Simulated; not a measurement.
# What other settings do to the phonons of SbAs (model cell, started as zinc blende), part 2 of 2

Which inputs matter for the phonons of SbAs (model cell, started as zinc blende), and which break the run?

DFT PBEsol, scalar-relativistic, plane waves, PAW.

So far, highest frequency on the path or at a solved wavevector (cm⁻¹): step 3 (response at finite wavevector) 175.

The structure was built from a prototype and need not be the compound's stable phase.

## (4) Test: finite displacements in the unit cell alone

The change under test: finite displacements in the unit cell alone. Against the base run the input also has a cap on SCF iterations.

The input, input.yaml:

```yaml
crystal:
  lattice:
    - [0.0, 3.2138340659, 3.2138340659]
    - [3.2138340659, 0.0, 3.2138340659]
    - [3.2138340659, 3.2138340659, 0.0]
  atoms:
    - { symbol: Sb, position: [0.0, 0.0, 0.0] }
    - { symbol: As, position: [0.25, 0.25, 0.25] }
kpoints:
  mp_grid: { grid: [12, 12, 12] }
hamiltonian:
  xc: pbesol
scf:
  occupations: { method: methfessel_paxton, width: 0.2 }
  max_iter: 90
output:
  eigenvalues: true
phonons:
  method: fd
```

Launch:

```
$ dft run input.yaml --threads 4 --pin off --max-ram 7168MiB --backend cpu --events-out ev --progress --plain --runs-dir out
```

Numbers of over 12 decimals in the logs are rounded to 6 here.

What it wrote:

```text
Error: invalid value for `phonons.supercell`: required by the finite-displacement method on a deck with neither qmesh nor qpoints — the diagonal repeat sets the real-space truncation of the force constants; set supercell: [n1, n2, n3], or qmesh: [n1, n2, n3] to solve the wavevectors of that mesh each in its own smallest supercell, or method: dfpt for the supercell-free response
```

Run time: 0.02 s. Hardware: 4 threads of Arm Neoverse V2, shared host; peak memory 0.03 GiB.

The program refused the input before any cycle.

The program's message: “Error: invalid value for `phonons.supercell`: required by the finite-displacement method on a deck with neither qmesh nor qpoints — the diagonal repeat sets the real-space truncation of the force cons …”

The fault put into the input: finite displacements without a supercell.

## (5) Test: Fermi-Dirac smearing 0.25 eV

The change under test: Fermi-Dirac smearing 0.25 eV. Smearing changes how the states near the Fermi level or the gap screen a displacement. Against the base run the input also has a 2×2×2 q mesh.

input.yaml, the sections that differ from step 4:

```yaml
scf:
  occupations: { method: fermi_dirac, width: 0.25 }
phonons:
  method: dfpt
  qmesh: [2, 2, 2]
  temperatures: { t_max: 1000, t_step: 50 }
  qpath:
    path:
      - [[0.0, 0.0, 0.0], [-0.5, -0.5, 0.0], [-0.375, -0.375, 0.25]]
      - [[-0.375, 0.0, 0.375], [0.0, 0.0, 0.0], [0.0, 0.0, 0.5], [-0.5, -0.25, 0.25], [-0.5, -0.5, 0.0]]
    npoints: 10
# crystal, kpoints, hamiltonian, output: as in step 4
```

What it wrote:

```text
[...]
band count auto-derived: 20 (N_el = 30.0; filled up to band 15; 19 by the electrons, moments and atoms)
[...]
Crystal: 2 atoms, lattice volume = 66.390 Å³
Basis set: ecut = 420 eV, 1291 PW (Γ), exchange–correlation on 64×64×64 points (8 copies of the dense FFT grid, shifted against one another)
Bands: 20, of which v1, the nominal top of the filled ones, is band 15 counted from 1 (14 counted from 0)
Symmetry: 24 space group operations
k-points: 72 of 1728 (time reversal used)
[...]
SCF iter   1: F=—  HF=-11220.481981 eV  |F-HF|=—  |Δ(HF+E_count)|=         —  Δρ=2.03e-3  dr2=3.87e-3  ethr=1.77e-3  ⟨swp⟩=5.4  Hψ=6787  notcnv=0
[...]
SCF iter   8: F=-11220.479951 eV  HF=-11220.479951 eV  |F-HF|=0.00e0  |Δ(HF+E_count)|=  2.18e-11  Δρ=4.94e-8  dr2=1.28e-12  ethr=1.00e-12  ⟨swp⟩=4.4  Hψ=7735  notcnv=0
SCF 1 converged in 8 iterations: F = -11220.479951 eV  dr2 = 1.28e-12
[...]
SCF iter   6: F=-11220.479951 eV  HF=-11220.479951 eV  |F-HF|=5.46e-12  |Δ(HF+E_count)|=    0.00e0  Δρ=1.18e-7  dr2=4.10e-12  ethr=1.00e-12  ⟨swp⟩=2.5  Hψ=3432  notcnv=0
SCF 2 converged in 6 iterations: F = -11220.479951 eV  dr2 = 4.10e-12
[...]
SCF converged after 8 iterations
Free energy (F): -11220.479951 eV
[...]
Internal energy: -11220.249412 eV  (E = F + TS)
E sigma→0 (E₀):  -11220.364682 eV
Entropy (-TS):   -0.230539 eV (-115.269 meV/atom)
Fermi energy:    6.986214 eV
[...]
--- Band table (eV; the first three rows and the last of 72) ---
  k-point 0: bands = [... 11 lower, 1.4609, 4.9264, 4.9264, 4.9264, 7.5663, 7.5663, 7.5663, 11.2367, ... 1 higher]
  k-point 1: bands = [... 11 lower, 1.1932, 4.8389, 4.8389, 4.9663, 7.6834, 7.6934, 7.6934, 11.5409, ... 1 higher]
  k-point 2: bands = [... 11 lower, 0.5472, 4.6336, 4.6336, 4.9442, 7.9949, 7.9949, 8.1356, 12.2446, ... 1 higher]
  k-point 71: bands = [... 11 lower, -2.6545, 2.6536, 2.6744, 7.8297, 7.9974, 9.3459, 10.1197, 13.1749, ... 1 higher]
[...]
ASR residual: 3.824e-4 → 0.000e0 eV/Å²; symmetrization residual: 4.880e-6 eV/Å²
  ASR residual per site (eV/Å²): 1.37e-4 3.82e-4
  Γ frequencies (cm⁻¹): 0.00 0.00 0.00 158.01 158.01 158.01
--- Phonons (arbitrary-q DFPT): 3 irreducible q on the 2×2×2 mesh ---
[...]
interpolated dispersion: 62 rows × 6 modes
[...]
```

Elapsed: 68 s, on 4 threads; peak memory 1.7 GiB.

Numbers from this step:

```yaml
sum_rule_residual_before_enforcement: 3.82e-4 eV/Å²
lowest_frequency_on_the_path: -25.59 cm⁻¹
highest_frequency_on_the_path_or_at_a_solved_wavevector: 158.0 cm⁻¹
highest_optical_mode_at_the_zone_centre_no_lo_to_term: 158.0 cm⁻¹
lowest_optical_zone_centre_mode: 158.0 cm⁻¹
lowest_mode_on_the_q_mesh_acoustic_modes_at_gamma_apart: -20.67 cm⁻¹
```

Frequencies (cm⁻¹) solved at each irreducible wavevector; negative means imaginary. Frequencies by wavevector, by row:

| q in reciprocal lattice units | star | mode 1 | mode 2 | mode 3 | mode 4 | mode 5 | mode 6 |
| --- | --- | --- | --- | --- | --- | --- | --- |
| 0 0 0 | 1 | 0 | 0 | 0 | 158 | 158 | 158 |
| 0 0 -0.5 | 4 | -18.9 | -18.9 | 80.6 | 121.2 | 140 | 140 |
| 0 -0.5 -0.5 | 3 | -20.7 | -20.7 | 95.6 | 95.6 | 97.3 | 114.9 |

Patterns of degenerate modes are one choice out of their space. Modes at Γ, with each element's share of the kinetic energy:

| mode | frequency (cm⁻¹) | symmetry | Sb % | As % |
| --- | --- | --- | --- | --- |
| 1 | 0.0 | acoustic | 62 | 38 |
| 2 | 0.0 | acoustic | 62 | 38 |
| 3 | 0.0 | acoustic | 62 | 38 |
| 4 | 158.0 | T2 | 38 | 62 |
| 5 | 158.0 | T2 | 38 | 62 |
| 6 | 158.0 | T2 | 38 | 62 |

With Fermi-Dirac smearing 0.25 eV the modes at Γ move by up to 16.6 cm⁻¹.

## (6) Outcome

```yaml
highest_optical_mode_at_the_zone_centre_no_lo_to_term_base: 175 cm⁻¹
lowest_optical_zone_centre_mode_base: 175 cm⁻¹
highest_optical_mode_at_the_zone_centre_no_lo_to_term_fermi_dirac_smearing_0p25_ev: 158 cm⁻¹
lowest_optical_zone_centre_mode_fermi_dirac_smearing_0p25_ev: 158 cm⁻¹
```

In words: With finite displacements in the unit cell alone the run was refused at the start: finite displacements without a supercell. With Fermi-Dirac smearing 0.25 eV the modes at Γ move by up to 16.6 cm⁻¹. The base run itself has imaginary modes: it ran to its end, but the structure is not a minimum. Where the functional closes the gap at Γ, the partly filled states at that one point of a Γ-centred mesh soften the zone-centre modes by up to a few per cent. With no gap, or one that is small against the smearing, the frequencies hang on the k mesh and the smearing, most of all near Kohn anomalies. Spin-orbit coupling is left out, which can matter for the heavy elements here. A phonon run warned that its eigensolver left some bands unconverged in a pass. The starting cell was built on a prototype and not taken from a measurement, so the phase need not exist. These are harmonic frequencies at zero temperature: anharmonic shifts, linewidths and thermal expansion are left out.

[Logs are printed without paths, hosts, clocks, repeated set-up lines and the standing remarks that a program may print on its own settings, such as how far it seeks lower states.]

[Hosts, paths, dates, database ids (printed as entryN), source tags and the programs' standing remarks are cut or masked in the printed files.]
